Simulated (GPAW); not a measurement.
## Ballistic transport through a Ga chain with one Sn atom in line, from relaxation to T(E)

Aim: the conductance of a Ga chain with one Sn atom in line after relaxation, and whether geometry, basis or functional moves it most.

Main program and level: GPAW 26.7.0; GPAW LCAO, PAW setups; relaxation of the junction within the symmetry of its start, lead ends held, in the first sound run; inputs show where later runs differ.

## (1) Starting point

The cell holds 13 atoms: 12 Ga and 1 Sn. Cell: a = 9.000 Å, b = 9.000 Å, c = 33.323 Å, α = 90.0°, β = 90.0°, γ = 90.0°. Regions: left lead, 6 atoms (6 Ga); channel, 1 atom (1 Sn); right lead, 6 atoms (6 Ga). Vacuum lies along a and b. The structure is stacked along c, and the current runs across the ab planes.

## (2) Relaxing the atoms

Transmission follows bond lengths closely, so the atoms between the held lead ends are relaxed first, within whatever symmetry the start has.

Contents of run.py:

```python
import json
from ase import Atoms
from ase.constraints import FixAtoms
from ase.optimize import BFGS
from gpaw import GPAW, FermiDirac

device = Atoms(
    ['Ga', 'Ga', 'Ga', 'Ga', 'Ga', 'Ga', 'Sn', 'Ga', 'Ga', 'Ga', 'Ga', 'Ga', 'Ga'],
    positions=[
        [4.50000, 4.50000, 1.27500],
        [4.50000, 4.50000, 3.82500],
        [4.50000, 4.50000, 6.37500],
        [4.50000, 4.50000, 8.92500],
        [4.50000, 4.50000, 11.47500],
        [4.50000, 4.50000, 14.02500],
        [4.50000, 4.50000, 16.66150],
        [4.50000, 4.50000, 19.29800],
        [4.50000, 4.50000, 21.84800],
        [4.50000, 4.50000, 24.39800],
        [4.50000, 4.50000, 26.94800],
        [4.50000, 4.50000, 29.49800],
        [4.50000, 4.50000, 32.04800]],
    cell=[[9.0, 0.0, 0.0], [0.0, 9.0, 0.0], [0.0, 0.0, 33.323]],
    pbc=True)

device.set_constraint(FixAtoms([0, 1, 2, 3, 4, 8, 9, 10, 11, 12]))
device.calc = GPAW(mode='lcao', basis='dzp', xc='PBE', h=0.18,
                   kpts={'size': (1, 1, 3), 'gamma': True},
                   symmetry={'tolerance': 1e-3, 'extra_ids': [1, 1, 1, 1, 1, 0, 0, 0, 1, 1, 1, 1, 1]},
                   occupations=FermiDirac(0.1), maxiter=250,
                   mixer=dict(beta=0.1, nmaxold=8, weight=100.0),
                   convergence=dict(density=0.0001), txt='relax.txt')
path = []
opt = BFGS(device, maxstep=0.15)
opt.attach(lambda: path.append((device.get_potential_energy(), device.positions.tolist(), device.get_forces().tolist())))
relaxed = bool(opt.run(fmax=0.05, steps=50))
json.dump(dict(relaxed=relaxed, path=path, positions=device.positions.tolist(), moments=device.get_magnetic_moments().tolist(),
               forces=device.get_forces(apply_constraint=False).tolist()), open('result.json', 'w'))
```

Run with:

```sh
OMP_NUM_THREADS=1 OPENBLAS_NUM_THREADS=1 python run.py
```

The log of the run:

```text
Step          Energy          fmax
BFGS:    0      -20.555134        0.222288
BFGS:    1      -20.556467        0.198056
BFGS:    2      -20.561391        0.007677
```

The job ended after 2.3 min (1 thread of Arm Neoverse V1, shared host; peak memory 1.5 GiB).

Relaxation path:

```tsv
step	energy less that of the first step (eV)	largest force (eV/Å)
1	0.0000	0.2223
2	-0.0014	0.1981
3	-0.0073	0.0077
```

The atoms that moved most (Å):

```tsv
atom	dx	dy	dz	length
Ga6	0.000	0.000	0.029	0.029
Ga8	0.000	0.000	-0.029	0.029
```

The relaxation lowered the energy of the cell by 0.00728 eV (energies extrapolated to zero smearing; the optimiser's log prints free energies). The largest force left on a free atom is 0.0077 eV/Å.

## (3) GPAW, dzp

Localised orbitals split the wire into layers that couple to their neighbours alone, which is what the Green's function method needs; double zeta with polarisation is the usual level for numbers.

This step: GPAW LCAO, PAW setups; Landauer transmission from Green's functions with principal layers (ASE), zero bias (GPAW 26.7.0).

Contents of run.py:

```python
import json
import numpy as np
from ase import Atoms
from ase.transport.calculators import TransportCalculator
from gpaw import GPAW, FermiDirac
from gpaw.lcao.tools import get_lcao_hamiltonian
from scipy.linalg import eigh

# The junction with lead layers at both ends, along the third cell vector
device = Atoms(
    ['Ga', 'Ga', 'Ga', 'Ga', 'Ga', 'Ga', 'Sn', 'Ga', 'Ga', 'Ga', 'Ga', 'Ga', 'Ga'],
    positions=[
        [4.50000, 4.50000, 1.27500],
        [4.50000, 4.50000, 3.82500],
        [4.50000, 4.50000, 6.37500],
        [4.50000, 4.50000, 8.92500],
        [4.50000, 4.50000, 11.47500],
        [4.50000, 4.50000, 14.05413],
        [4.50000, 4.50000, 16.66150],
        [4.50000, 4.50000, 19.26887],
        [4.50000, 4.50000, 21.84800],
        [4.50000, 4.50000, 24.39800],
        [4.50000, 4.50000, 26.94800],
        [4.50000, 4.50000, 29.49800],
        [4.50000, 4.50000, 32.04800]],
    cell=[[9.0, 0.0, 0.0], [0.0, 9.0, 0.0], [0.0, 0.0, 33.323]],
    pbc=True)

# One principal layer of the lead: the first 3 atoms of the device
lead = Atoms(
    ['Ga', 'Ga', 'Ga'],
    positions=[
        [4.50000, 4.50000, 1.27500],
        [4.50000, 4.50000, 3.82500],
        [4.50000, 4.50000, 6.37500]],
    cell=[[9.0, 0.0, 0.0], [0.0, 9.0, 0.0], [0.0, 0.0, 7.65]],
    pbc=True)

settings = dict(mode='lcao', basis='dzp', xc='PBE', h=0.2,
                occupations=FermiDirac(0.1), maxiter=250,
                mixer=dict(beta=0.1, nmaxold=8, weight=100.0),
                convergence=dict(density=0.0001))
energies = np.arange(-2, 2 + 1e-9, 0.025)
eta = 0.0001
n1, n2 = 1, 1
# k and -k transmit alike, so half of the mesh across the current serves
mesh = [(i, j) for i in range(n1) for j in range(n2) if (i, j) <= (-i % n1, -j % n2)]
weights = np.array([1 if (i, j) == (-i % n1, -j % n2) else 2 for i, j in mesh]) / (n1 * n2)

# [... helper functions left out ...]
fermi_lead = ground_state(lead, (1, 1, 15), 'lead.txt')
fermi_device = ground_state(device, (1, 1, 3), 'device.txt')
# [... loop over the mesh left out, but for ...]
        # Shift the lead onto the potential of the device's first layer
        shift = ((H[:, 0, 0] - H0[:, 0, 0]) / S0[0, 0]).real.mean()
# [...]
kT = 8.617333e-5 * 300
bias = [0.1, 0.2, 0.5, 1.0, 1.5, 2.0]
# [... integrals and printing left out ...]
```

The log of the run:

```text
basis functions: device 179, principal layer 39
Fermi level: lead -2.8498 eV, device -2.8843 eV; lead shifted by -0.0140 eV
largest coupling past the next layer 6.03e-05 eV, largest misfit of the first layer 0.028 eV
  E-E_F (eV)   T (one spin)  [channel counts left out]
    -2.000    9.9810e-01
    -1.975    9.9807e-01
    -1.950    9.9802e-01
    -1.925    9.9797e-01
    -1.900    9.9791e-01
    -1.875    9.9784e-01
    -1.850    9.9774e-01
    -1.825    9.9763e-01
    -1.800    9.9748e-01
    -1.775    9.9730e-01
    -1.750    9.9706e-01
    -1.725    9.9674e-01
    -1.700    9.9631e-01
    -1.675    9.9569e-01
    -1.650    9.9478e-01
    -1.625    9.9333e-01
[...]
1.825    2.8713e+00
     1.850    2.8758e+00
     1.875    2.8802e+00
     1.900    2.8845e+00
     1.925    2.8888e+00
     1.950    2.8929e+00
     1.975    2.8970e+00
     2.000    2.9010e+00
conductance at 300 K: 2.5271 G0 a cell; thermopower -1.223 uV/K
current from the zero-bias T(E) at 0.1 V: 19.528 uA
current from the zero-bias T(E) at 0.2 V: 38.728 uA
current from the zero-bias T(E) at 0.5 V: 89.98 uA
current from the zero-bias T(E) at 1.0 V: 157.32 uA
current from the zero-bias T(E) at 1.5 V: 224.21 uA
current from the zero-bias T(E) at 2.0 V: 293 uA
```

It took 55 s on 1 thread; peak memory 1.1 GiB.

This step gave:

| Quantity | Value |
| --- | --- |
| conductance | 2.527 G₀ |
| largest coupling past the next principal layer | 6.03e-5 eV |
| largest misfit of the first principal layer | 0.02752 eV |
| shift that aligns the lead | -0.01397 eV |
| basis functions of the junction | 179 |
| basis functions of a principal layer | 39 |
| transmission at the Fermi level (one spin) | 2.544 |

One spin. Table of transmission, zone mean by energy, zero at the Fermi level:

energy (eV), transmission, zone mean and a bar:
```
   -2.000       1.00 ##########
   -1.900       1.00 ##########
   -1.800       1.00 ##########
   -1.700       1.00 ##########
   -1.600       0.99 ##########
   -1.500       0.00 
   -1.400       0.99 ##########
   -1.300       1.00 ##########
   -1.200       1.00 ##########
   -1.100       1.00 ##########
   -1.000       1.00 ##########
   -0.900       1.00 ##########
   -0.800       1.00 ##########
   -0.700       1.00 ##########
   -0.600       1.00 ##########
   -0.500       1.00 ##########
   -0.400       1.00 ##########
   -0.300       1.00 ##########
   -0.200       1.83 ###################
   -0.100       2.43 #########################
    0.000       2.54 ##########################
    0.100       2.51 ##########################
    0.200       2.46 #########################
    0.300       2.43 #########################
    0.400       2.42 #########################
    0.500       2.42 #########################
    0.600       2.44 #########################
    0.700       2.47 ##########################
    0.800       2.52 ##########################
    0.900       2.56 ###########################
    1.000       2.61 ###########################
    1.100       2.66 ############################
    1.200       2.71 ############################
    1.300       2.75 ############################
    1.400       2.78 #############################
    1.500       2.80 #############################
    1.600       2.83 #############################
    1.700       2.85 #############################
    1.800       2.87 ##############################
    1.900       2.88 ##############################
    2.000       2.90 ##############################
```

Not self-consistent under bias; the bias window is split evenly. The current through one cell, from the zero-bias transmission by bias:

```tsv
bias (V)	current through one cell, from the zero-bias transmission (μA)
0.100	19.5
0.200	38.7
0.500	90.0
1.000	157
1.500	224
2.000	293
```

The transmission of the three most open eigenchannels by energy, zero at the Fermi level:

```tsv
energy (eV)	channel 1	channel 2	channel 3
-2.000	0.998	2.2e-12	0
-1.900	0.998	2.2e-12	0
-1.800	0.997	2.1e-12	0
-1.700	0.996	2.1e-12	0
-1.600	0.991	2.0e-12	0
-1.500	1.4e-5	2.0e-12	0
-1.400	0.986	1.9e-12	0
-1.300	0.997	1.8e-12	0
-1.200	0.998	1.8e-12	0
-1.100	0.999	1.7e-12	0
-1.000	0.999	1.7e-12	0
-0.900	0.999	1.6e-12	0
-0.800	0.999	1.6e-12	0
-0.700	0.999	1.5e-12	0
-0.600	0.999	1.5e-12	0
-0.500	0.999	1.4e-12	0
-0.400	0.999	8.0e-12	8.0e-12
-0.300	0.999	4.7e-8	4.7e-8
-0.200	0.999	0.416	0.416
-0.100	0.999	0.713	0.713
0.000	0.998	0.773	0.773
0.100	0.998	0.757	0.757
0.200	0.998	0.732	0.732
0.300	0.998	0.716	0.716
0.400	0.998	0.709	0.709
0.500	0.998	0.713	0.713
0.600	0.997	0.723	0.723
0.700	0.997	0.738	0.738
0.800	0.997	0.759	0.759
0.900	0.997	0.783	0.783
1.000	0.996	0.809	0.809
1.100	0.996	0.834	0.834
1.200	0.996	0.856	0.856
1.300	0.996	0.875	0.875
1.400	0.996	0.891	0.891
1.500	0.995	0.905	0.905
1.600	0.995	0.916	0.916
1.700	0.995	0.926	0.926
1.800	0.995	0.936	0.936
1.900	0.995	0.945	0.945
2.000	0.995	0.953	0.953
```

Couplings past the next layer reach 6.0e-5 eV, small enough to drop; the matrix elements of the cell's first layer differ from the bulk lead's by up to 0.028 eV. That layer keeps its own values in the calculation, and only beyond it is the lead taken as perfect. The Fermi levels of lead and junction count from different zeros of potential, one for each periodic cell; with both set to zero, the small remaining shift is what aligns them. By hand: G = 2.527 × 77.48 μS = 196 μS, a resistance of 5.11 kΩ; at 0.1 V a linear junction would pass 19.6 μA, and the integral over the bias window gives 19.5 μA.

## (4) Single-zeta polarised basis

One radial function a shell plus polarisation makes the matrices smaller; the question is what that costs.

Edit run.py of step 3 so:

```diff
@@ -38,3 +38,3 @@
 
-settings = dict(mode='lcao', basis='dzp', xc='PBE', h=0.2,
+settings = dict(mode='lcao', basis='szp(dzp)', xc='PBE', h=0.2,
                 occupations=FermiDirac(0.1), maxiter=250,
```

The log of the run:

```text
basis functions: device 122, principal layer 27
Fermi level: lead -3.1746 eV, device -3.2090 eV; lead shifted by -0.0144 eV
largest coupling past the next layer 5.81e-05 eV, largest misfit of the first layer 0.026 eV
  E-E_F (eV)   T (one spin)  channels
    -2.000    9.8597e-01    1.0000
    -1.975    9.8457e-01    1.0000
    -1.950    9.8285e-01    1.0000
    -1.925    9.8071e-01    1.0000
    -1.900    9.7798e-01    1.0000
    -1.875    9.7439e-01    1.0000
    -1.850    9.6953e-01    1.0000
    -1.825    9.6261e-01    1.0000
    -1.800    9.5211e-01    1.0000
    -1.775    9.3462e-01    1.0000
    -1.750    9.0041e-01    1.0000
    -1.725    8.0732e-01    1.0000
    -1.700    1.8352e-04    0.0000
    -1.675    1.4055e-06    0.0000
    -1.650    5.0228e-07    0.0000
    -1.625    3.0942e-07    0.0000
[...]
1.825    2.8819e+00    3.0000
     1.850    2.8863e+00    3.0000
     1.875    2.8906e+00    3.0000
     1.900    2.8948e+00    3.0000
     1.925    2.8990e+00    3.0000
     1.950    2.9030e+00    3.0000
     1.975    2.9069e+00    3.0000
     2.000    2.9107e+00    3.0000
conductance at 300 K: 2.5056 G0 a cell; thermopower -1.517 uV/K
current from the zero-bias T(E) at 0.1 V: 19.352 uA
current from the zero-bias T(E) at 0.2 V: 38.309 uA
current from the zero-bias T(E) at 0.5 V: 87.969 uA
current from the zero-bias T(E) at 1.0 V: 154.68 uA
current from the zero-bias T(E) at 1.5 V: 221.49 uA
current from the zero-bias T(E) at 2.0 V: 290.36 uA
```

Wall time 47 s (1 thread); peak memory 1.1 GiB.

Numbers from this step:

* conductance: 2.506 G₀
* thermopower: -1.517 μV/K
* largest coupling past the next principal layer: 5.81e-5 eV
* largest misfit of the first principal layer: 0.02598 eV
* shift that aligns the lead: -0.01441 eV
* basis functions of the junction: 122
* basis functions of a principal layer: 27
* transmission at the Fermi level (one spin): 2.526
* open channels of the lead at the Fermi level (one spin): 3

One spin. Transmission, zone mean against energy, zero at the Fermi level:

energy (eV), transmission, zone mean and a bar:
```
   -2.000       0.99 ##########
   -1.900       0.98 ##########
   -1.800       0.95 ##########
   -1.700       0.00 
   -1.600       0.00 
   -1.500       0.00 
   -1.400       0.91 #########
   -1.300       0.98 ##########
   -1.200       0.99 ##########
   -1.100       0.99 ##########
   -1.000       1.00 ##########
   -0.900       1.00 ##########
   -0.800       1.00 ##########
   -0.700       1.00 ##########
   -0.600       1.00 ##########
   -0.500       1.00 ##########
   -0.400       1.00 ##########
   -0.300       1.00 ##########
   -0.200       1.65 #################
   -0.100       2.38 #########################
    0.000       2.53 ##########################
    0.100       2.49 ##########################
    0.200       2.44 #########################
    0.300       2.42 #########################
    0.400       2.41 #########################
    0.500       2.42 #########################
    0.600       2.44 #########################
    0.700       2.47 #########################
    0.800       2.52 ##########################
    0.900       2.57 ###########################
    1.000       2.63 ###########################
    1.100       2.68 ############################
    1.200       2.72 ############################
    1.300       2.76 ############################
    1.400       2.79 #############################
    1.500       2.82 #############################
    1.600       2.84 #############################
    1.700       2.86 #############################
    1.800       2.88 ##############################
    1.900       2.89 ##############################
    2.000       2.91 ##############################
```

Crossings of the lead's bands, unfolded to its shortest repeat. Open channels, zone mean against energy, zero at the Fermi level:

```tsv
energy (eV)	open channels, zone mean
-2.000	1
-1.900	1
-1.800	1
-1.700	0
-1.600	0
-1.500	0
-1.400	1
-1.300	1
-1.200	1
-1.100	1
-1.000	1
-0.900	1
-0.800	1
-0.700	1
-0.600	1
-0.500	1
-0.400	1
-0.300	1
-0.200	3
-0.100	3
0.000	3
0.100	3
0.200	3
0.300	3
0.400	3
0.500	3
0.600	3
0.700	3
0.800	3
0.900	3
1.000	3
1.100	3
1.200	3
1.300	3
1.400	3
1.500	3
1.600	3
1.700	3
1.800	3
1.900	3
2.000	3
```

Not self-consistent under bias; the bias window is split evenly. Current through one cell, from the zero-bias transmission against bias:

```tsv
bias (V)	current through one cell, from the zero-bias transmission (μA)
0.100	19.4
0.200	38.3
0.500	88.0
1.000	155
1.500	221
2.000	290
```

Table of transmission of the three most open eigenchannels by energy, zero at the Fermi level:

```tsv
energy (eV)	channel 1	channel 2 = channel 3
-2.000	0.986	0
-1.900	0.978	0
-1.800	0.952	0
-1.700	1.8e-4	0
-1.600	2.5e-7	0
-1.500	9.2e-7	0
-1.400	0.911	0
-1.300	0.979	0
-1.200	0.990	0
-1.100	0.994	0
-1.000	0.995	0
-0.900	0.996	0
-0.800	0.997	0
-0.700	0.997	0
-0.600	0.997	0
-0.500	0.997	0
-0.400	0.997	1.5e-12
-0.300	0.997	9.6e-8
-0.200	0.997	0.329
-0.100	0.997	0.692
0.000	0.997	0.765
0.100	0.996	0.747
0.200	0.996	0.723
0.300	0.996	0.710
0.400	0.996	0.709
0.500	0.995	0.712
0.600	0.995	0.722
0.700	0.995	0.740
0.800	0.994	0.762
0.900	0.994	0.789
1.000	0.994	0.816
1.100	0.993	0.842
1.200	0.993	0.865
1.300	0.992	0.884
1.400	0.992	0.899
1.500	0.992	0.912
1.600	0.991	0.924
1.700	0.991	0.934
1.800	0.991	0.943
1.900	0.990	0.952
2.000	0.990	0.960
```

The conductance, 2.51 G₀, lies 0.9 % below that of the dzp run.

## (5) GPAW, sz: basis = "sz(dzp)"

The minimal basis is the cheapest rung: no second zeta and no polarisation.

Edit run.py of step 4 so:

```diff
@@ -38,3 +38,3 @@
 
-settings = dict(mode='lcao', basis='szp(dzp)', xc='PBE', h=0.2,
+settings = dict(mode='lcao', basis='sz(dzp)', xc='PBE', h=0.2,
                 occupations=FermiDirac(0.1), maxiter=250,
```

The log of the run:

```text
basis functions: device 57, principal layer 12
Fermi level: lead -3.2329 eV, device -3.2572 eV; lead shifted by -0.0132 eV
largest coupling past the next layer 5.75e-05 eV, largest misfit of the first layer 0.024 eV
  E-E_F (eV)   T (one spin)  [channel counts left out]
    -2.000    9.9154e-01
    -1.975    9.9029e-01
    -1.950    9.8867e-01
[...]
1.975    2.8928e+00
     2.000    2.8966e+00
conductance at 300 K: 2.5019 G0 a cell; thermopower -1.704 uV/K
current from the zero-bias T(E) at 0.1 V: 19.322 uA
current from the zero-bias T(E) at 0.2 V: 38.244 uA
current from the zero-bias T(E) at 0.5 V: 87.798 uA
current from the zero-bias T(E) at 1.0 V: 154.44 uA
current from the zero-bias T(E) at 1.5 V: 221.25 uA
current from the zero-bias T(E) at 2.0 V: 290.07 uA
```

Elapsed: 32 s, on 1 thread; peak memory 0.99 GiB.

This step gave:

```
conductance                                    : 2.502 G₀
thermopower                                    : -1.704 μV/K
largest coupling past the next principal layer : 5.75e-5 eV
largest misfit of the first principal layer    : 0.02369 eV
shift that aligns the lead                     : -0.01318 eV
basis functions of the junction                : 57
basis functions of a principal layer           : 12
transmission at the Fermi level (one spin)     : 2.523
```

One spin. Transmission, zone mean against energy, zero at the Fermi level:

```tsv
energy (eV)	transmission, zone mean
-2.000	0.992
-1.900	0.984
-1.800	0.941
-1.700	6.5e-7
-1.600	4.0e-7
-1.500	0.474
-1.400	0.969
-1.300	0.986
-1.200	0.991
-1.100	0.993
-1.000	0.994
-0.900	0.995
-0.800	0.995
-0.700	0.996
-0.600	0.996
-0.500	0.996
-0.400	0.996
-0.300	0.996
-0.200	1.65
-0.100	2.37
0.000	2.52
0.100	2.49
0.200	2.44
0.300	2.41
0.400	2.40
0.500	2.42
0.600	2.44
0.700	2.48
0.800	2.52
0.900	2.57
1.000	2.62
1.100	2.67
1.200	2.72
1.300	2.75
1.400	2.78
1.500	2.81
1.600	2.83
1.700	2.85
1.800	2.86
1.900	2.88
2.000	2.90
```

The conductance, 2.50 G₀, lies 1.0 % below that of the dzp run.

(Continued in part 2 of 2.)

[Logs are printed without paths, hosts, clocks, repeated set-up lines and the standing remarks that a program may print on its own settings, such as how far it seeks lower states.]

[Hosts, paths, dates, database ids (printed as entryN), source tags and the programs' standing remarks are cut or masked in the printed files.]
